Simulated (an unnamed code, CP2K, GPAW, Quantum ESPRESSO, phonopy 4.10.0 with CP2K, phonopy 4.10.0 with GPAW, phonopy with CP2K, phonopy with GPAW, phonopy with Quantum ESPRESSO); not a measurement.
# SnCl2 (P-3m1): modes at Γ in several programs, part 2 of 2

Aim: the zone-centre modes of SnCl2 (P-3m1) from the forces on displaced atoms, in more than one program.

Quantum ESPRESSO 7.5; DFT LDA, scalar-relativistic, plane waves, PseudoDojo norm-conserving pseudopotentials (first level; the others are named where they enter).

So far, highest optical zone-centre mode (no LO-TO term) (cm⁻¹): step 5 (from forces to phonons, Quantum ESPRESSO LDA (own cell)) 210.

## (8) Force constants by phonopy, GPAW LDA (own cell)

Level of this step: DFT LDA, scalar-relativistic, plane waves, GPAW PAW setups (phonopy 4.10.0 with GPAW).

Input file phonons.py:

```python
import numpy as np
import phonopy

ph = phonopy.load('phonopy_disp.yaml', produce_fc=False, is_nac=False)
f = np.load('forces.npy')
ph.forces = f - f.mean(axis=1, keepdims=True)
ph.produce_force_constants()
ph.symmetrize_force_constants()
ph.run_qpoints([[0, 0, 0]])
print('THz', np.round(ph.qpoints.frequencies[0], 3))
ph.set_irreps([0, 0, 0], degeneracy_tolerance=0.05)
ph.show_irreps()
```

Run with:

```sh
> python phonons.py
```

Output:

```text
THz [-0.     0.     0.     2.125  2.125  4.571  4.571  5.313  6.292]

-------------------------------
  Irreducible representations
-------------------------------
q-point: [0. 0. 0.]
Point group: -3m
Point group at q-point: -3m

Original rotation matrices:

     1         2         3         4         5         6
 --------  --------  --------  --------  --------  --------
  1  0  0  -1  0  0   0 -1  0   0  1  0  -1  1  0   1 -1  0
  0  1  0   0 -1  0   1 -1  0  -1  1  0  -1  0  0   1  0  0
  0  0  1   0  0 -1   0  0  1   0  0 -1   0  0  1   0  0 -1

     7         8         9        10        11        12
 --------  --------  --------  --------  --------  --------
  0  1  0   0 -1  0   1 -1  0  -1  1  0  -1  0  0   1  0  0
  1  0  0  -1  0  0   0 -1  0   0  1  0  -1  1  0   1 -1  0
  0  0 -1   0  0  1   0  0 -1   0  0  1   0  0 -1   0  0  1

Transformation matrix:

 1.000 -0.000  0.000
 0.000  1.000  0.000
 0.000  0.000  1.000

Rotation matrices after transformation matrix:

     E         i        C3        S6        C3        S6
 --------  --------  --------  --------  --------  --------
  1  0  0  -1  0  0   0 -1  0   0  1  0  -1  1  0   1 -1  0
  0  1  0   0 -1  0   1 -1  0  -1  1  0  -1  0  0   1  0  0
  0  0  1   0  0 -1   0  0  1   0  0 -1   0  0  1   0  0 -1

    C2'       sgd       C2'       sgd       C2'       sgd
 --------  --------  --------  --------  --------  --------
  0  1  0   0 -1  0   1 -1  0  -1  1  0  -1  0  0   1  0  0
  1  0  0  -1  0  0   0 -1  0   0  1  0  -1  1  0   1 -1  0
  0  0 -1   0  0  1   0  0 -1   0  0  1   0  0 -1   0  0  1

Character table:

  1 (  -0.000): Not found. Try adjusting tolerance value in IRREPS.
    ( 3,   0.0) ( 3, 180.0) ( 0,   0.0) ( 0,   0.0) ( 0,   0.0) ( 0,   0.0)
    ( 1, 180.0) ( 1,   0.0) ( 1, 180.0) ( 1,   0.0) ( 1, 180.0) ( 1,   0.0)

  4 (   2.125): Eu
    ( 2,   0.0) ( 2, 180.0) ( 1, 180.0) ( 1,   0.0) ( 1, 180.0) ( 1,   0.0)
    ( 0,   0.0) ( 0,   0.0) ( 0,   0.0) ( 0,   0.0) ( 0,   0.0) ( 0,   0.0)

  6 (   4.571): Eg
    ( 2,   0.0) ( 2,   0.0) ( 1, 180.0) ( 1, 180.0) ( 1, 180.0) ( 1, 180.0)
    ( 0,   0.0) ( 0,   0.0) ( 0,   0.0) ( 0,   0.0) ( 0,   0.0) ( 0,   0.0)

  8 (   5.313): A1g
    ( 1,   0.0) ( 1,   0.0) ( 1,   0.0) ( 1,   0.0) ( 1,   0.0) ( 1,   0.0)
    ( 1,   0.0) ( 1,   0.0) ( 1,   0.0) ( 1,   0.0) ( 1,   0.0) ( 1,   0.0)

  9 (   6.292): A2u
    ( 1,   0.0) ( 1, 180.0) ( 1,   0.0) ( 1, 180.0) ( 1,   0.0) ( 1, 180.0)
    ( 1, 180.0) ( 1,   0.0) ( 1, 180.0) ( 1,   0.0) ( 1, 180.0) ( 1,   0.0)
```

Numbers from this step:

| Quantity | Value |
| --- | --- |
| highest optical zone-centre mode (no LO-TO term) | 209.9 cm⁻¹ |
| lowest optical zone-centre mode | 70.89 cm⁻¹ |

No LO-TO term; unit eigenvectors of the mass-weighted matrix. Modes at Γ, with each element's share of the kinetic energy:

```csv
mode,frequency (cm⁻¹),Sn %,Cl %
1,0.0,63,37
2,0.0,63,37
3,0.0,63,37
4,70.9,37,63
5,70.9,37,63
6,152.5,0,100
7,152.5,0,100
8,177.2,0,100
9,209.9,37,63
```

Displacements in mode 5 (70.9 cm⁻¹), the largest set to 1:
```
Sn1  0.02  0.60  0.00
Cl2 -0.03 -1.00  0.00
Cl3 -0.03 -1.00  0.00
```

Displacements in mode 9 (209.9 cm⁻¹), the largest set to 1:
```
Sn1  0.00  0.00  0.60
Cl2  0.00  0.00 -1.00
Cl3  0.00  0.00 -1.00
```

The highest optical mode goes from 210.1 cm⁻¹ in the first level to 209.9 cm⁻¹, in a cell 0.4 % smaller.

## (9) Side by side: Quantum ESPRESSO LDA PseudoDojo 64 (own cell) and GPAW LDA 500 (own cell)

Modes are matched by rank at each shared wavevector, so modes of unlike symmetry can be paired where their order differs.

Worked out from the results:

| Item | Value |
| --- | --- |
| root-mean-square difference | 2.78 cm⁻¹ |
| largest difference | 4.74 cm⁻¹ |

Mode numbers are those of the first run; the acoustic modes at Γ are left out. Frequencies side by side, by row:

```csv
q (reciprocal lattice),mode,Quantum ESPRESSO LDA PseudoDojo 64 (own cell) (cm⁻¹),GPAW LDA 500 (own cell) (cm⁻¹)
0 0 0,4,75.63,70.89
0 0 0,5,75.63,70.89
0 0 0,6,153.3,152.5
0 0 0,7,153.3,152.5
0 0 0,8,177.4,177.2
0 0 0,9,210.1,209.9
```

The largest difference on the solved modes is 4.7 cm⁻¹, 2.3 % of the first level's highest frequency, between 76 and 71 cm⁻¹ as paired by rank.

## (10) Atoms to rest in the given cell, CP2K LDA DZVP-MOLOPT-SR-GTH

The cell is kept, and the atoms are brought to rest at this level, so that the force constants belong to its own geometry. Gaussian orbitals (DZVP-MOLOPT-SR-GTH) carry the states and a plane-wave grid the density; both limit the forces.

This step: DFT LDA, Gaussian and plane waves, DZVP-MOLOPT-SR-GTH basis, GTH pseudopotentials (CP2K 2026.2).

Input file relax.py:

```python
import os
import numpy as np
from ase.io import read, write
from ase.units import Rydberg
from ase.calculators.cp2k import CP2K
from ase.constraints import FixSymmetry
from ase.optimize import BFGS

INP = '''&FORCE_EVAL
 &DFT
  &XC
   &XC_FUNCTIONAL PADE
   &END
  &END
  &MGRID
   REL_CUTOFF 60
  &END
  &QS
   EPS_DEFAULT 1E-12
  &END
  &KPOINTS
   SCHEME MONKHORST-PACK 6 6 1
   GAMMA_CENTERED T
  &END
  &SCF
   EPS_SCF 2E-8
   SCF_GUESS ATOMIC
   ADDED_MOS 8
   &DIAGONALIZATION
   &END
   &MIXING
    METHOD BROYDEN_MIXING
    ALPHA 0.2
    NBUFFER 10
   &END
   &SMEAR
    METHOD FERMI_DIRAC
    ELECTRONIC_TEMPERATURE 300
   &END
  &END
 &END
&END'''

def calculator(label):
    return CP2K(command='mpirun -n 2 cp2k.psmp -s', label=label, xc=None, basis_set='DZVP-MOLOPT-SR-GTH', basis_set_file='BASIS_MOLOPT',
                potential_file='GTH_POTENTIALS', pseudo_potential='GTH-PADE', cutoff=800 * Rydberg, max_scf=200,
                stress_tensor=False, print_level='MEDIUM', inp=INP)

atoms = read('POSCAR')
atoms.set_constraint(FixSymmetry(atoms, symprec=1e-3))
atoms.calc = calculator('relax')
opt = BFGS(atoms, trajectory='relax.traj')
if not opt.run(fmax=0.002, steps=80):
    raise RuntimeError('relaxation not converged')
print('cell', atoms.cell.cellpar().round(4), 'volume per atom', round(atoms.get_volume() / len(atoms), 4))
```

Input file POSCAR:

```
Sn Cl
 1.0000000000000000
     4.1337988144720770    0.0000000000000000    0.0000000000000000
    -2.0668994072360385    3.5799747874668140    0.0000000000000000
     0.0000000000000000    0.0000000000000000   20.0000000000000000
 Sn  Cl 
   1   2
Direct
  0.0000000000000000  0.0000000000000000  0.5000000000000000
  0.3333333333333333  0.6666666666666665  0.5745436000000000
  0.6666666666666665  0.3333333333333333  0.4254564000000001
```

Run with:

```sh
> python relax.py
```

Output:

```text
[clock times left out]
Step          Energy          fmax
BFGS:    0     -914.533590        0.058767
BFGS:    1     -914.533686        0.055228
BFGS:    2     -914.534411        0.000189
cell [  4.1338   4.1338  20.      90.      90.     120.    ] volume per atom 98.6593
```

Step by step:

```csv
step,energy less that of the first step (eV),largest force (eV/Å)
1,0.0000,0.0588
2,-0.0001,0.0552
3,-0.0008,0.0002
```

The atoms that moved most (Å):

```csv
atom,dx,dy,dz,length
Cl3,0.000,0.000,-0.014,0.014
Cl2,0.000,0.000,0.014,0.014
```

The relaxed structure:

```cif
data_structure
_symmetry_space_group_name_H-M 'P 1'
_symmetry_Int_Tables_number 1
_cell_length_a 4.1338
_cell_length_b 4.1338
_cell_length_c 20.0000
_cell_angle_alpha 90.000
_cell_angle_beta 90.000
_cell_angle_gamma 120.000
_cell_volume 295.98
loop_
_atom_site_label
_atom_site_type_symbol
_atom_site_fract_x
_atom_site_fract_y
_atom_site_fract_z
_atom_site_occupancy
Sn1 Sn 0.00000 0.00000 0.50000 1
Cl2 Cl 0.33333 0.66667 0.57524 1
Cl3 Cl 0.66667 0.33333 0.42476 1
```

Worked out from the results:

```
area per atom : 4.933 Å²
```

The free energy falls by 0.3 meV an atom, and the optimiser's largest gradient ends at 1.9e-4 eV/Å.

## (11) Displaced cells, CP2K LDA DZVP-MOLOPT-SR-GTH

In this tall cell the chosen directions point almost along c, so the in-plane shifts are only some thousandths of an Å and the in-plane and shear modes carry more noise.

Input file forces.py:

```python
import os
import numpy as np
from ase.io import read, write
from ase.units import Rydberg
from ase.calculators.cp2k import CP2K
from glob import glob

INP = '''&FORCE_EVAL
 &DFT
  &XC
   &XC_FUNCTIONAL PADE
   &END
  &END
  &MGRID
   REL_CUTOFF 60
  &END
  &QS
   EPS_DEFAULT 1E-12
  &END
  &KPOINTS
   SCHEME MONKHORST-PACK 6 6 1
   GAMMA_CENTERED T
  &END
  &SCF
   EPS_SCF 2E-8
   SCF_GUESS ATOMIC
   ADDED_MOS 8
   &DIAGONALIZATION
   &END
   &MIXING
    METHOD BROYDEN_MIXING
    ALPHA 0.2
    NBUFFER 10
   &END
   &SMEAR
    METHOD FERMI_DIRAC
    ELECTRONIC_TEMPERATURE 300
   &END
  &END
 &END
&END'''

def calculator(label):
    return CP2K(command='mpirun -n 2 cp2k.psmp -s', label=label, xc=None, basis_set='DZVP-MOLOPT-SR-GTH', basis_set_file='BASIS_MOLOPT',
                potential_file='GTH_POTENTIALS', pseudo_potential='GTH-PADE', cutoff=800 * Rydberg, max_scf=200,
                stress_tensor=False, print_level='MEDIUM', inp=INP)

forces = []
for name in sorted(glob('POSCAR-*')):
    atoms = read(name, format='vasp')
    atoms.calc = calculator(name.replace('POSCAR', 'disp'))
    forces.append(atoms.get_forces())
    print(name, 'energy', round(atoms.get_potential_energy(), 6), 'eV  largest force', round(float(abs(forces[-1]).max()), 5), 'eV/A', flush=True)
    atoms.calc.close()
np.save('forces.npy', np.array(forces))
```

Edit POSCAR of step 10 so:

```diff
@@ -9,3 +9,3 @@
   0.0000000000000000  0.0000000000000000  0.5000000000000000
-  0.3333333333333333  0.6666666666666665  0.5745436000000000
-  0.6666666666666665  0.3333333333333333  0.4254564000000001
+  0.3333333333333333  0.6666666666666665  0.5752406000000000
+  0.6666666666666665  0.3333333333333333  0.4247594000000001
```

Input file displace.py:

```python
import phonopy
from phonopy.interface.calculator import read_crystal_structure, write_supercells_with_displacements

cell, info = read_crystal_structure('POSCAR', interface_mode='vasp')
ph = phonopy.Phonopy(cell, supercell_matrix=[1, 1, 1], primitive_matrix='P')
ph.generate_displacements(distance=0.01)
write_supercells_with_displacements('vasp', ph.supercell, ph.supercells_with_displacements)
ph.save('phonopy_disp.yaml')
print(len(ph.supercells_with_displacements), 'displaced supercells of', len(ph.supercell), 'atoms')
```

Run with:

```sh
> python displace.py
> python forces.py
```

Output:

```text
POSCAR-001 energy -914.534053 eV  largest force 0.07273 eV/A
POSCAR-002 energy -914.53422 eV  largest force 0.03846 eV/A
POSCAR-003 energy -914.534216 eV  largest force 0.03892 eV/A
```

Hardware: 2 MPI ranks.

Numbers from this step:

- net force left over, by displaced cell: 0, 0, 0 eV/Å

The largest force components lie between 0.038 and 0.073 eV/Å.

## (12) From forces to phonons, CP2K LDA DZVP-MOLOPT-SR-GTH

phonons.py is that of step 8.

Run with:

```sh
> python phonons.py
```

Output:

```text
THz [-0.    -0.     0.     2.157  2.157  4.542  4.542  5.373  6.395]

-------------------------------
  Irreducible representations
-------------------------------
q-point: [0. 0. 0.]
Point group: -3m
Point group at q-point: -3m

Original rotation matrices:

     1         2         3         4         5         6
 --------  --------  --------  --------  --------  --------
  1  0  0  -1  0  0   0 -1  0   0  1  0  -1  1  0   1 -1  0
  0  1  0   0 -1  0   1 -1  0  -1  1  0  -1  0  0   1  0  0
  0  0  1   0  0 -1   0  0  1   0  0 -1   0  0  1   0  0 -1

     7         8         9        10        11        12
 --------  --------  --------  --------  --------  --------
[...]
Transformation matrix:

 1.000  0.000  0.000
 0.000  1.000  0.000
 0.000  0.000  1.000

Rotation matrices after transformation matrix:

     E         i        C3        S6        C3        S6
 --------  --------  --------  --------  --------  --------
[...]
C2'       sgd       C2'       sgd       C2'       sgd
 --------  --------  --------  --------  --------  --------
[...]
1  0  0  -1  0  0   0 -1  0   0  1  0  -1  1  0   1 -1  0
  0  0 -1   0  0  1   0  0 -1   0  0  1   0  0 -1   0  0  1

Character table:

  1 (  -0.000): Not found. Try adjusting tolerance value in IRREPS.
    ( 3,   0.0) ( 3, 180.0) ( 0,   0.0) ( 0,   0.0) ( 0,   0.0) ( 0,   0.0)
    ( 1, 180.0) ( 1,   0.0) ( 1, 180.0) ( 1,   0.0) ( 1, 180.0) ( 1,   0.0)

  4 (   2.157): Eu
    ( 2,   0.0) ( 2, 180.0) ( 1, 180.0) ( 1,   0.0) ( 1, 180.0) ( 1,   0.0)
[...]
6 (   4.542): Eg
[...]
8 (   5.373): A1g
[...]
9 (   6.395): A2u
    ( 1,   0.0) ( 1, 180.0) ( 1,   0.0) ( 1, 180.0) ( 1,   0.0) ( 1, 180.0)
    ( 1, 180.0) ( 1,   0.0) ( 1, 180.0) ( 1,   0.0) ( 1, 180.0) ( 1,   0.0)
```

Numbers from this step:

```
highest optical zone-centre mode (no LO-TO term) : 213.3 cm⁻¹
lowest optical zone-centre mode                  : 71.94 cm⁻¹
```

No LO-TO term; unit eigenvectors of the mass-weighted matrix. The modes at Γ (shares of kinetic energy by element, %):

```csv
mode,frequency (cm⁻¹),Sn %,Cl %
1,0.0,63,37
2,0.0,63,37
3,0.0,63,37
4,71.9,37,63
5,71.9,37,63
6,151.5,0,100
7,151.5,0,100
8,179.2,0,100
9,213.3,37,63
```

The highest optical mode goes from 210 cm⁻¹ in the first level to 213 cm⁻¹ in the same cell.

## (13) Side by side: Quantum ESPRESSO LDA PseudoDojo 64 (own cell) and CP2K LDA DZVP-MOLOPT-SR-GTH 800

Modes are paired by rank here, not by symmetry.

Numbers from this step:

* root-mean-square difference: 2.8 cm⁻¹
* largest difference: 3.69 cm⁻¹

Mode numbers are those of the first run; the acoustic modes at Γ are left out. Frequencies side by side, by row:

```csv
q (reciprocal lattice),mode,Quantum ESPRESSO LDA PseudoDojo 64 (own cell) (cm⁻¹),CP2K LDA DZVP-MOLOPT-SR-GTH 800 (cm⁻¹)
0 0 0,4,75.63,71.94
0 0 0,5,75.63,71.94
0 0 0,6,153.3,151.5
0 0 0,7,153.3,151.5
0 0 0,8,177.4,179.2
0 0 0,9,210.1,213.3
```

The largest difference on the solved modes is 3.7 cm⁻¹, 1.8 % of the first level's highest frequency, between 76 and 72 cm⁻¹ as paired by rank.

## (14) All levels side by side

Results are set side by side.

Optical modes at the zone centre, no LO-TO term. Levels:

```csv
level,volume (Å³/atom),highest (cm⁻¹),median (cm⁻¹),lowest optical (cm⁻¹),imaginary modes
Quantum ESPRESSO LDA PseudoDojo 64 (own cell),98.66,210.1,153.3,75.6,0
GPAW LDA 500 (own cell),98.3,209.9,152.5,70.9,0
CP2K LDA DZVP-MOLOPT-SR-GTH 800,98.66,213.3,151.5,71.9,0
```

The highest mode spans 209.9 to 213.3 cm⁻¹ over the rows.

## (15) Results

| Item | Value |
| --- | --- |
| space group after relaxation | P-3m1 |
| highest and lowest optical mode, Quantum ESPRESSO LDA PseudoDojo 64 (own cell) | 210 and 76 cm⁻¹ |
| highest and lowest optical mode, GPAW LDA 500 (own cell) | 210 and 71 cm⁻¹ |
| highest and lowest optical mode, CP2K LDA DZVP-MOLOPT-SR-GTH 800 | 213 and 72 cm⁻¹ |
| highest optical zone-centre mode (no LO-TO term) (first level) | 210.1 cm⁻¹ |

In words: With Quantum ESPRESSO LDA the optical modes of SnCl2 at the zone centre run from 76 to 210 cm⁻¹, so it is stable at Γ. In the first level's cell, CP2K LDA DZVP-MOLOPT-SR-GTH 800 misses Quantum ESPRESSO LDA PseudoDojo 64 by 1.3 % of its highest frequency (root mean square). Each in its own relaxed cell, GPAW LDA 500 misses Quantum ESPRESSO LDA PseudoDojo 64 by 1.3 % of its highest frequency (root mean square). GPAW LDA 500 (own cell) and CP2K LDA DZVP-MOLOPT-SR-GTH 800 stand 0.87 % apart by the same measure, nearer to each other than either is to the first. Where modes are paired by rank, a crossing of modes can hide larger changes than these shares show. No row of the table has an imaginary mode at the zone centre; other wavevectors were not solved. These are harmonic frequencies at zero temperature: anharmonic shifts and linewidths and thermal expansion are left out. The sheet is repeated along c with vacuum between and no cut of the Coulomb interaction. The unnamed code's run uses PAW files made for PBE under another functional. The sheet was typed on a prototype.

[Host names and launcher messages were left out of these logs when they were recorded.]

[Logs are printed without paths, hosts, clocks, repeated set-up lines and the standing remarks that a program may print on its own settings, such as how far it seeks lower states.]

[Hosts, paths, dates, database ids (printed as entryN), source tags and the programs' standing remarks are cut or masked in the printed files.]
